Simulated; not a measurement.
# Te2Mo monolayer (2H): phonon inputs changed

Aim: a phonon run on Te2Mo monolayer (2H) at the usual settings, then tests of other inputs against it.

Program: an electronic-structure code. Level of theory: DFT PBEsol, scalar-relativistic, plane waves, PAW. Results are calculated unless marked as measured.

### 1. The structure

The cell holds 3 atoms: 1 Mo and 2 Te. Cell: a = 3.491 Å, b = 3.491 Å, c = 31.000 Å, α = 90.0°, β = 90.0°, γ = 120.0°. Vacuum lies along c.

Coordinates:

```cif
data_structure
_symmetry_space_group_name_H-M 'P 1'
_symmetry_Int_Tables_number 1
_cell_length_a 3.4910
_cell_length_b 3.4910
_cell_length_c 31.0000
_cell_angle_alpha 90.000
_cell_angle_beta 90.000
_cell_angle_gamma 120.000
_cell_volume 327.19
loop_
_atom_site_label
_atom_site_type_symbol
_atom_site_fract_x
_atom_site_fract_y
_atom_site_fract_z
_atom_site_occupancy
Mo1 Mo 0.33333 0.66667 0.32258 1
Te2 Te 0.66667 0.33333 0.38076 1
Te3 Te 0.66667 0.33333 0.26441 1
```

### 2. Modes at Γ

The cell comes from relaxations at this level that are not shown. The zone centre comes first: it holds the modes that light can see, as far as symmetry allows. The response to a homogeneous field gives the Born charges and the dielectric tensor, and its change with displacement the Raman tensors.

The input, input.yaml:

```yaml
crystal:
  lattice:
    - [3.4910244556, 0.0, 0.0]
    - [-1.7455122278, 3.0233158638, 0.0]
    - [0.0, 0.0, 31.0]
  atoms:
    - { symbol: Mo, position: [0.3333333333, 0.6666666667, 0.3225806452] }
    - { symbol: Te, position: [0.6666666667, 0.3333333333, 0.3807550783] }
    - { symbol: Te, position: [0.6666666667, 0.3333333333, 0.2644062121] }
  periodic: [true, true, false]
kpoints:
  mp_grid: { grid: [12, 12, 1] }
hamiltonian:
  xc: pbesol
scf:
  occupations: { method: fixed }
output:
  eigenvalues: true
phonons:
  method: dfpt
  dielectric: true
  raman: true
```

On the command line:

```
> dft run input.yaml --threads 8 --pin off --max-ram 14336MiB --backend cpu --events-out ev --progress --plain --runs-dir out
```

Numbers of over 12 decimals in the logs are rounded to 6 here.

Output:

```text
Warning: phonons.dielectric: true without phonons.rigid_motions: the static dielectric tensor ε⁰ will be withheld (ε∞, Z* and the rows of modes are given); for a crystal or a slab, whose only rigid motions are the translations, set phonons.rigid_motions: translations
Warning: crystal.symmetry: narrowed to the stabiliser of the run's FFT grids — unitary ops 12 → 6. A phonons.method: dfpt run fills in the rows of the dynamical matrix that it does not solve by its symmetry operations, which is exact only for operations that map its FFT grids onto themselves: filled in by any other, the frequencies could depend on the order in which like atoms are typed, or, by more than the grids' own error, on where the crystal sits among the grids' points. Excluded: 6 operations. The run can therefore solve more perturbations, solve them on more k-points, or both, and cost more. [rest of the remark cut]
Engine: dft, x86_64-unknown-linux-gnu
Pseudopotentials: kind: paw
Pseudopotential: Mo, paw, valence charge 14, recommended cutoff 420 eV (normal), Mo.paw
Pseudopotential: Te, paw, valence charge 16, recommended cutoff 420 eV (normal), Te.paw
Functional definition: PBEsol
  exchange = pbesol_x
  correlation = pbesol_c
Crystal: 3 atoms, lattice volume = 327.189 Å³
Basis set: ecut = 420 eV, 6373 PW (Γ), exchange–correlation on 48×48×432 points (8 copies of the dense FFT grid, shifted against one another)
Bands: 28, of which v1, the nominal top of the filled ones, is band 23 counted from 1 (22 counted from 0)
Symmetry: 12 space group operations
k-points: 43 of 144 (irreducible under 2 space group operations, time reversal used)
Non-local potential: Mo, projectors of the file, l = 0: 3, l = 1: 2, l = 2: 2, l = 3: 1
Non-local potential: Te, projectors of the file, l = 0: 2, l = 1: 2, l = 2: 2, l = 3: 2
PAW form: soft (Blöchl's): semilocal exchange-correlation on the pseudo side does not see the compensation charge
PAW frozen core: Mo, regenerated for the run's functional, and the local potential with it (the file was generated under x = pbe(κ = 0.804, μ = 0.219515), c = pbe(β = 0.066725))
PAW frozen core: Te, regenerated for the run's functional, and the local potential with it (the file was generated under x = pbe(κ = 0.804, μ = 0.219515), c = pbe(β = 0.066725))
PAW one-centre angular grid: Mo, 590 points (default); XC on 64 Gauss nodes
PAW one-centre angular grid: Te, 590 points (default); XC on 64 Gauss nodes
Initial density: superposition of atomic densities (neutral atoms: chi_scale 0, normalization atom), corrected by the library's trained network
Initial wavefunctions: pseudopotential atomic-orbital guess
Functional: x = pbesol(κ = 0.804, μ = 0.123457), c = pbesol(β = 0.046)
SCF iter   1: F=—  HF=-18701.271971 eV  |F-HF|=—  |Δ(HF+E_count)|=         —  Δρ=2.72e-3  dr2=1.30e-2  ethr=1.77e-3  ⟨swp⟩=7.7  Hψ=5905  notcnv=0  defer=125
preconditioner: auto → Resta (q_TF=auto, 1.967 Å⁻¹)  ε∞=2.4  [insulator: Δε(μ)=1.232 eV  Ē_g=7.418 eV  n_scr=18 (ndim 8)  ℏωp=8.7 eV  f_vac=0.750  ε∞_Penn≈2.4  vacuum switching on, ρ_ref=4.0e-3 e/Å³]
SCF iter   2: F=—  HF=-18701.275067 eV  |F-HF|=—  |Δ(HF+E_count)|=   3.10e-3  Δρ=1.43e-3  dr2=7.30e-3  ethr=2.83e-5  ⟨swp⟩=4.0  Hψ=2986  notcnv=0  defer=129
SCF iter   3: F=—  HF=-18701.277457 eV  |F-HF|=—  |Δ(HF+E_count)|=   2.39e-3  Δρ=1.28e-3  dr2=1.46e-2  ethr=1.59e-5  ⟨swp⟩=4.7  Hψ=2454  notcnv=0  defer=129
SCF iter   4: F=—  HF=-18701.276385 eV  |F-HF|=—  |Δ(HF+E_count)|=   1.07e-3  Δρ=2.01e-4  dr2=8.64e-5  ethr=1.59e-5  ⟨swp⟩=3.2  Hψ=1741  notcnv=0  defer=129
SCF iter   5: F=—  HF=-18701.276423 eV  |F-HF|=—  |Δ(HF+E_count)|=   3.79e-5  Δρ=5.73e-5  dr2=1.02e-5  ethr=1.88e-7  ⟨swp⟩=4.1  Hψ=2938  notcnv=0  defer=129
SCF iter   6: F=—  HF=-18701.276423 eV  |F-HF|=—  |Δ(HF+E_count)|=   1.85e-7  Δρ=1.77e-5  dr2=1.20e-6  ethr=2.22e-8  ⟨swp⟩=3.0  Hψ=2423  notcnv=0  defer=125
SCF iter   7: F=—  HF=-18701.276513 eV  |F-HF|=—  |Δ(HF+E_count)|=   9.03e-5  Δρ=5.27e-6  dr2=1.56e-7  ethr=2.60e-9  ⟨swp⟩=3.2  Hψ=2137  notcnv=0  defer=126
SCF iter   8: F=—  HF=-18701.276514 eV  |F-HF|=—  |Δ(HF+E_count)|=   1.16e-7  Δρ=1.75e-6  dr2=9.63e-9  ethr=3.38e-10  ⟨swp⟩=3.7  Hψ=2810  notcnv=0  defer=126
SCF iter   9: F=—  HF=-18701.276514 eV  |F-HF|=—  |Δ(HF+E_count)|=   7.37e-9  Δρ=3.12e-7  dr2=3.20e-10  ethr=2.09e-11  ⟨swp⟩=3.4  Hψ=2271  notcnv=0  defer=126
SCF iter  10: F=-18701.276514 eV  HF=-18701.276514 eV  |F-HF|=6.18e-11  |Δ(HF+E_count)|=   1.35e-9  Δρ=5.83e-8  dr2=1.19e-11  ethr=1.00e-12  ⟨swp⟩=28.1  Hψ=13149  notcnv=0
SCF 1 converged in 10 iterations: F = -18701.276514 eV  dr2 = 1.19e-11
  greatest PAW one-centre occupation: 0.999 electrons in one spin orbital (limit 2), on the Mo atom at site 0 (counted from 0), in its partial waves of l = 0
DFPT response loops at Γ: preconditioner auto → none (the input reference at scf.mixing.eps_inf says where Resta's filter doesn't serve); β = 0.50; Broyden in place of MSR1
── the response to a field inside a basis, on 16×16×2 k-points: an SCF that follows is theirs, and a resumed run solves both again ──
Bands: 24, of which v1, the nominal top of the filled ones, is band 23 counted from 1 (22 counted from 0)
k-points: 136
Initial density: handed on by an earlier stage of this run
Initial wavefunctions: pseudopotential atomic-orbital guess (no wavefunctions were taken with the density)
Eigensolver: Dense (136 Hₖ)
SCF iter   1: F=—  HF=-18701.264304 eV  |F-HF|=—  |Δ(HF+E_count)|=         —  Δρ=6.38e-5  dr2=2.95e-6  ethr=1.00e-1
preconditioner: auto → Resta (q_TF=auto, 1.967 Å⁻¹)  ε∞=3.1  [insulator: Δε(μ)=1.210 eV  Ē_g=5.974 eV  n_scr=18 (ndim 8)  ℏωp=8.7 eV  f_vac=0.749  ε∞_Penn≈3.1  vacuum switching on, ρ_ref=2.6e-3 e/Å³]
SCF iter   2: F=—  HF=-18701.264307 eV  |F-HF|=—  |Δ(HF+E_count)|=   3.00e-6  Δρ=3.32e-5  dr2=8.49e-7  ethr=6.42e-9
SCF iter   3: F=—  HF=-18701.264308 eV  |F-HF|=—  |Δ(HF+E_count)|=   1.31e-6  Δρ=5.25e-6  dr2=2.86e-7  ethr=1.85e-9
SCF iter   4: F=—  HF=-18701.264308 eV  |F-HF|=—  |Δ(HF+E_count)|=   9.47e-9  Δρ=3.66e-6  dr2=1.34e-7  ethr=6.23e-10
SCF iter   5: F=—  HF=-18701.264308 eV  |F-HF|=—  |Δ(HF+E_count)|=   1.28e-8  Δρ=1.03e-6  dr2=8.99e-9  ethr=2.91e-10
SCF iter   6: F=—  HF=-18701.264308 eV  |F-HF|=—  |Δ(HF+E_count)|=  3.64e-12  Δρ=2.46e-7  dr2=5.30e-10  ethr=1.95e-11
SCF iter   7: F=-18701.264308 eV  HF=-18701.264308 eV  |F-HF|=2.91e-11  |Δ(HF+E_count)|=  6.18e-11  Δρ=2.87e-8  dr2=9.89e-12  ethr=1.15e-12
SCF 1 converged in 7 iterations: F = -18701.264308 eV  dr2 = 9.89e-12
DFPT response loops at Γ: mixed as the last ones told, above
DFPT response loops at Γ: mixed as the last ones told, above
SCF converged after 10 iterations
Free energy (F): -18701.276514 eV
Harris-Foulkes:  -18701.276514 eV  (|F-HF|=6.18e-11)
Internal energy: -18701.276514 eV  (E = F + TS)
E sigma→0 (E₀):  -18701.276514 eV
Fermi energy:    -4.926744 eV
--- Per-component energies (eV) ---
  E_band       = -1362.117841
  E_kinetic    = 805.811430
  E_local      = -110586.690648  (includes V_loc(G=0)·N_el)
  E_nonlocal   = -469.561029
  E_hartree    = 55116.811238
  E_xc         = -430.152531
  E_vxc        = -438.130136  (∫ρ·V_xc dr)
  E_paw        = -12314.378988  (= ΣΔE_a)
  E_vpaw       = -907.169295  (= ΣTr[D̂ρ^β])
  E_aug_tail   = -0.000309  (compensation charges beyond the density's cutoff)
  E_ewald      = 49175.925394
  E_core_change = 0.958930  (= ΣΔE_core)
  E_smearing   = -0.000000  (= −TS)
  E_closure    = 0.000000  (closes the sum)
  Σ components = -18701.276514   (vs F -18701.276514, Δ=0.00e0)
--- Band table (eV; the first three rows and the last of 43) ---
  k-point 0: bands = [... 19 lower, -6.5582, -5.7537, -5.7537, -5.4935, -1.6543 (-1.6543°), -1.6543 (-1.6543°), -1.3574, -1.3574, ... 1 higher]
  k-point 1: bands = [... 19 lower, -6.4739, -5.8862, -5.6811, -5.4943, -2.0780, -1.9605, -1.5804 (-1.5804°), -1.5729, ... 1 higher]
  k-point 2: bands = [... 19 lower, -6.2352, -6.2115, -5.7446, -5.5561, -2.8843, -2.6299, -2.0896, -1.3979, ... 1 higher]
  k-point 42: bands = [... 19 lower, -7.8848, -7.6450, -6.3611, -5.2370, -3.4403, -2.9933, -2.8427, -1.0978, ... 1 higher]
  ° read free of the cell's end (the report's vacuum.weakly_bound_levels)
--- Phonons (Γ-DFPT): 6 representative perturbations + reference, on 43 of 144 k-points (Σ response iterations 25) ---
  ASR residual: 2.767e-4 → 0.000e0 eV/Å²; symmetrization residual: 7.233e-5 eV/Å²
  The last average, over the group as it would stand without the narrowing to the FFT grids, took up to 1.883e-6 eV/Å² of the zone centre's force constants
  ASR residual per site (eV/Å²): 2.77e-4 1.81e-4 1.85e-4
  Γ frequencies (cm⁻¹): 0.00 0.00 0.00 118.18 118.18 173.33 238.21 238.21 295.28
  ε∞ (high-frequency dielectric tensor):
        5.146432     0.000000     0.000000
        0.000000     5.146432     0.000000
        0.000000     0.000000     1.202958
  α∞ (the layer's polarisability for a field applied outside it; Å, Gaussian; ε∞ is over the cell's 31.000 Å):
       10.228839     0.000000     0.000000
        0.000000    10.228839     0.000000
        0.000000     0.000000     0.500677
  ε⁰ (static dielectric tensor): not given — the deck does not say what the cell's rigid motions are, and on a molecule in a box or a wire the rigid rotations would enter the sum over the modes at Γ. For a crystal or a slab, whose only rigid motions are the translations, set phonons.rigid_motions: translations.
  Born effective charges Z* (e; rows j = field, columns β = displacement):
    site 0:
        -3.31234    0.00000   -0.00000
         0.00000   -3.31234    0.00000
         0.00000    0.00000   -0.15899
    site 1:
         1.65617   -0.00000    0.00000
        -0.00000    1.65617    0.00000
         0.00000   -0.00000    0.07950
    site 2:
         1.65617    0.00000   -0.00000
         0.00000    1.65617   -0.00000
        -0.00000    0.00000    0.07950
  Z* charge neutrality: 1.597e-3 e pre-enforcement
  solved inside a basis spanned on kpoints, on 16×16×2 k-points transformed towards the longest dipole: ε∞ is read to err by 1.7e-2, Z* by 1.8e-2 e (field_mesh: kpoints solves on kpoints); Z* is corrected for what the basis lacks
  Raman tensors (in the event stream and the table raman_tensors.tsv): an entry may err by 2.8e-1 Å², one of the second-order susceptibility by 1.5e-1 pm/V (basis, points and sum rule); their sum over the sites missed zero by 3.307e-4 Å² ahead of its enforcement
  optical modes at Γ without the LO–TO term, one row a degenerate level:
      ω (cm⁻¹)  modes    IR ((D/Å)²/amu)  static Raman (Å⁴/amu)  depolarisation
        118.18      2             0.0000                 0.1284           0.750
        173.33      1             0.0000               454.6832           0.117
        238.21      2             7.2599                 0.7518           0.750
        295.28      1             0.0084                 0.0000               —
```

It took 14 min on 8 threads of AMD EPYC 7R43, shared host; peak memory 3.6 GiB.

Numbers from this step:

```yaml
gap_on_the_k_mesh: 1.203 eV
sum_rule_residual_before_enforcement: 2.77e-4 eV/Å²
miss_of_the_charge_sum_rule: 0.001597 e
estimated_error_of_the_dielectric_tensor: 0.01658
estimated_error_of_the_born_charges: 0.01787 e
point_group: -6m2
area_per_atom: 3.518 Å²
highest_optical_mode_at_the_zone_centre_no_lo_to_term: 295.3 cm⁻¹
lowest_optical_zone_centre_mode: 118.2 cm⁻¹
largest_born_charge_third_of_the_trace: -2.261 e
```

Without the LO-TO term. Patterns of degenerate modes are one choice out of their space. Modes at Γ, with each element's share of the kinetic energy:

```tsv
mode	frequency (cm⁻¹)	symmetry	Mo %	Te %
1	0.0	acoustic	27	73
2	0.0	acoustic	27	73
3	0.0	acoustic	27	73
4	118.2	E''	0	100
5	118.2	E''	0	100
6	173.3	A1'	0	100
7	238.2	E'	73	27
8	238.2	E'	73	27
9	295.3	A2''	73	27
```

Displacements in mode 5 (118.2 cm⁻¹), the largest set to 1:
```
Mo1  0.00  0.00  0.00
Te2 -1.00  0.15  0.00
Te3  1.00 -0.15  0.00
```

Displacements in mode 9 (295.3 cm⁻¹), the largest set to 1:
```
Mo1  0.00  0.00  1.00
Te2  0.00  0.00 -0.38
Te3  0.00  0.00 -0.38
```

Before it was imposed, the acoustic sum rule was missed by 2.8e-4 eV/Å² and the charge sum rule by 0.0016 e. Small misses are needed for a sound result but don't prove that mesh and cutoff are converged. The lowest optical mode is real, 118 cm⁻¹.

### 3. The dispersion

Stability and thermal properties need the whole zone. Linear response on a 4×4×1 q mesh gives force constants as far as a supercell of that size would, and the tensors from the zone-centre run are typed in so that the long-range dipole term is interpolated apart.

input.yaml, the sections that differ from step 2:

```yaml
phonons:
  method: dfpt
  qmesh: [4, 4, 1]
  temperatures: { t_max: 1000, t_step: 50 }
  qpath:
    path:
      - [0.0, 0.0, 0.0]
      - [0.5, 0.0, 0.0]
      - [0.33333333, 0.33333333, 0.0]
      - [0.0, 0.0, 0.0]
    npoints: 10
  isolated: true
  non_analytic_term:
    high_frequency_dielectric_tensor: [[5.1464, 0.0, 0.0], [0.0, 5.1464, 0.0], [0.0, 0.0, 1.203]]
    born_effective_charges:
      - { species: Mo, tensor: [[-3.3123, 0.0, 0.0], [0.0, -3.3123, 0.0], [0.0, 0.0, -0.159]] }
      - { species: Te, tensor: [[1.6562, 0.0, 0.0], [0.0, 1.6562, 0.0], [0.0, 0.0, 0.0795]] }
      - { species: Te, tensor: [[1.6562, 0.0, 0.0], [0.0, 1.6562, 0.0], [0.0, 0.0, 0.0795]] }
    source: "zone-centre run at this cell"
# crystal, kpoints, hamiltonian, scf, output: as in step 2
```

Output:

```text
Warning: phonons: the dynamical matrix that this run interpolates holds no multipole term above the dipole-dipole one, and a site of this crystal is no centre of inversion, so its interpolated transverse optical and acoustic branches and sound speeds can stay off near Gamma, and the density of states and the thermodynamics with them. What a run solves at a wave vector of phonons.qpoints, Gamma apart, where the deck admits one, is free of this, and under fd what a larger phonons.supercell samples
[...]
Crystal: 3 atoms, lattice volume = 327.189 Å³
Basis set: ecut = 420 eV, 6373 PW (Γ), exchange–correlation on 48×48×432 points (8 copies of the dense FFT grid, shifted against one another)
Bands: 28, of which v1, the nominal top of the filled ones, is band 23 counted from 1 (22 counted from 0)
Symmetry: 12 space group operations
k-points: 19 of 144 (irreducible under 6 space group operations, time reversal used)
[...]
SCF iter   1: F=—  HF=-18701.273422 eV  |F-HF|=—  |Δ(HF+E_count)|=         —  Δρ=2.73e-3  dr2=1.31e-2  ethr=1.77e-3  ⟨swp⟩=7.7  Hψ=2574  notcnv=0  defer=54
[...]
SCF iter  11: F=-18701.276514 eV  HF=-18701.276514 eV  |F-HF|=5.09e-11  |Δ(HF+E_count)|=  3.64e-11  Δρ=1.64e-8  dr2=1.25e-12  ethr=1.00e-12  ⟨swp⟩=26.3  Hψ=5381  notcnv=0
SCF 1 converged in 11 iterations: F = -18701.276514 eV  dr2 = 1.25e-12
[...]
NSCF: frozen V_eff on 19 k-points
[...]
DFPT response loops at q = (0, 0, 0) (fractional): preconditioner auto → none (the input reference at scf.mixing.eps_inf says where Resta's filter doesn't serve); β = 0.50; Broyden in place of MSR1
[...]
SCF converged after 11 iterations
Free energy (F): -18701.276514 eV
[...]
Internal energy: -18701.276514 eV  (E = F + TS)
E sigma→0 (E₀):  -18701.276514 eV
Fermi energy:    -4.926741 eV
[...]
--- Band table (eV; the first three rows and the last of 19) ---
  k-point 0: bands = [... 19 lower, -6.5582, -5.7537, -5.7537, -5.4935, -1.6543 (-1.6543°), -1.6543 (-1.6543°), -1.3574, -1.3574, ... 1 higher]
  k-point 1: bands = [... 19 lower, -6.4739, -5.8862, -5.6811, -5.4943, -2.0780, -1.9605, -1.5804 (-1.5804°), -1.5729, ... 1 higher]
  k-point 2: bands = [... 19 lower, -6.2352, -6.2115, -5.7446, -5.5561, -2.8843, -2.6299, -2.0896, -1.3979, ... 1 higher]
  k-point 18: bands = [... 19 lower, -7.9780, -7.8625, -6.6998, -4.9267, -3.7237, -3.0730, -2.2475, -0.6533, ... 1 higher]
  ° read free of the cell's end (the report's vacuum.weakly_bound_levels)
--- Phonons (Γ-DFPT): 6 representative perturbations + reference (Σ response iterations 24) ---
  ASR residual: 8.053e-5 → 0.000e0 eV/Å²; symmetrization residual: 4.939e-5 eV/Å²
[...]
ASR residual per site (eV/Å²): 8.05e-5 2.97e-5 2.54e-5
  Γ frequencies (cm⁻¹): 0.00 0.00 0.00 118.18 118.18 173.33 238.21 238.21 295.28
--- Phonons (arbitrary-q DFPT): 4 irreducible q on the 4×4×1 mesh ---
  q = [0.0000, 0.0000, 0.0000] (star 1, of the zone-centre solve; hermiticity 4.42e-6, symmetrization 2.15e-12, taken by the last average 8.94e-8): -0.00 0.00 0.00 118.18 118.18 173.33 238.21 238.21 295.28
  q = [0.0000, 0.2500, 0.0000] (star 6, 9 solved perturbations on 78 of 144 k-point pairs; hermiticity 2.42e-6, symmetrization 2.92e-8, taken by the last average 4.51e-7): 53.63 59.44 92.89 126.06 145.19 160.81 239.97 247.01 278.78
[...]
q = [0.2500, 0.2500, 0.0000] (star 6, 6 solved perturbations in 666 linear systems a pass and spin channel, the states on 144 of 144 k-point pairs; hermiticity 4.32e-6, symmetrization 2.87e-10, taken by the last average 6.15e-7): 77.77 94.26 102.60 142.80 150.57 155.59 228.81 255.36 263.07
  sum rule: each row above includes the acoustic sum rule's correction from the zone centre's row sums; it moved no ω² by more than (0.48 cm⁻¹)²
  mesh force constants: q→R imaginary residual 2.06e-18; ASR residual 8.053e-5 → 0.000e0 eV/Å²; symmetrization residual 1.421e-14 eV/Å²
  interpolated dispersion: 31 rows × 9 modes
  density of states and harmonic sums: on the 20×20×1 q-mesh, interpolated from the force constants of a 4×4×1 supercell (with the dipole–dipole term of supplied tensors)
  largest difference from the sums on the solved wave vectors: F 5.76e-2 eV, S 7.31e-5 and C_V 1.55e-5 eV/K
  zero-point energy: 0.088754 eV/cell   skipped modes (ω ≤ 0): 3   left out of the sums: 8.33e-4 of the cell's modes: C_V's classical limit lies that fraction below 3 k_B per atom; for a crystal, a wire or a layer, F and S can be off by more, and a phonons.interpolated_qmesh denser along its periods is the remedy for the sampling
```

It took 4.5 min on 8 threads; peak memory 3.2 GiB; 34 min of CPU time.

This step gave:

| Quantity | Value |
| --- | --- |
| sum-rule residual before enforcement | 8.05e-5 eV/Å² |
| lowest frequency on the path | 0 cm⁻¹ |
| highest frequency on the path or at a solved wavevector | 295.3 cm⁻¹ |
| mean frequency | 159.1 cm⁻¹ |
| lowest mode on the q mesh (acoustic modes at Γ apart) | 53.63 cm⁻¹ |
| zero-point energy per atom | 29.58 meV |
| heat capacity at 300 K | 23.54 J/(mol atoms K) |
| vibrational entropy at 300 K | 35.69 J/(mol atoms K) |
| edges of the widest gap between branches, on path and mesh | 173.3, 225.5 cm⁻¹ |

Frequencies (cm⁻¹) solved at each irreducible wavevector; negative means imaginary. Frequencies by wavevector, by row:

```tsv
q in reciprocal lattice units	star	mode 1	mode 2	mode 3	mode 4	mode 5	mode 6	mode 7	mode 8	mode 9
0 0 0	1	0	0	0	118.2	118.2	173.3	238.2	238.2	295.3
0 0.25 0	6	53.6	59.4	92.9	126.1	145.2	160.8	240	247	278.8
0 -0.5 0	3	76.9	102.2	104.8	132.3	152.2	162.7	235.5	245.3	262.7
0.25 0.25 0	6	77.8	94.3	102.6	142.8	150.6	155.6	228.8	255.4	263.1
```

Symmetry leaves 4 wavevectors to solve. The lowest mode among them, the acoustic zeros apart, lies at q = (0, 0.25, 0) and is real, 53.6 cm⁻¹.

[end of part 1 of 2]

[Logs are printed without paths, hosts, clocks, repeated set-up lines and the standing remarks that a program may print on its own settings, such as how far it seeks lower states.]

[Hosts, paths, dates, database ids (printed as entryN), source tags and the programs' standing remarks are cut or masked in the printed files.]
